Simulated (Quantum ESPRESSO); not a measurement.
## (Ga1-xAlx)2O3 corundum, corundum: the electronic dielectric constant against share of Al on the Ga sites

How does ε∞, from linear response (ph.x, fixed occupations, ions clamped), follow the share of Al on the Ga sites?

Calculated with Quantum ESPRESSO 7.5, PBEsol, GBRV 1.5 ultrasoft potentials, cutoff 680 eV, Fermi–Dirac smearing 0.02 eV, k-mesh 6×6×6, no spin polarisation, no spin-orbit coupling in one row; meshes follow the cell at fixed spacing.

| share of Al on the Ga sites | V (Å³/atom) | ε_xx | ε_yy | ε_zz | mean | gap (eV) |
| --- | --- | --- | --- | --- | --- | --- |
| 0 | 9.729 | 4.434 | 4.434 | 4.303 | 4.390 | 2.704 |
| 0.25 | 9.431 | 4.121 | 4.121 | 4.008 | 4.084 | 3.318 |
| 0.75 | 8.859 | 3.566 | 3.566 | 3.500 | 3.544 | 4.769 |
| 1 | 8.583 | 3.304 | 3.304 | 3.264 | 3.290 | 6.003 |

**Question.** Give the mean ε∞ and the long-wavelength refractive index at x = 0.5, a row left out above (x is the first column).

Least squares with ε = e0 + e1 x + e2 x² gives e0 = 4.3880, e1 = −1.2347 and e2 = 0.1387. At x = 0.5 this is 3.805, so n = √ε = 1.951 as an average over directions. The run itself gives 3.798, so the estimate misses by 0.007, more than the largest misfit of the fitted rows (0.004).

Along the table the mean ε∞ rises wherever the smallest gap falls, which need not be its cause. Semilocal functionals tend to give ε∞ too large, the k-mesh wasn't converged for it (a zone-centred mesh of this size overestimates it where the gap is small), and polar lattice vibrations add to the static constant, which isn't calculated here. One small ordered cell stands for each composition.

Measured cost of this study's runs, whether or not they are used above (Quantum ESPRESSO's pw.x, cell relaxation, bands at fixed density and linear response, PBEsol, 10 atoms, cutoff 680.3 eV), on shared hosts:

| formula | k-mesh | hardware | wall time |
| --- | --- | --- | --- |
| Ga2O3 | 6×6×6 | 8 MPI ranks of Arm Neoverse V2 | 13 min |
| AlGa3O6 | 6×6×6 | 8 MPI ranks of Arm Neoverse V1 | 18 min |
| AlGaO3 | 6×6×6 | 4 MPI ranks of Intel Xeon Platinum 8559C (Emerald Rapids) | 12 min |
| Al3GaO6 | 7×7×7 | 8 MPI ranks of Arm Neoverse V1 | 15 min |
| Al2O3 | 7×7×7 | 8 MPI ranks of Arm Neoverse V1 | 5.8 min |
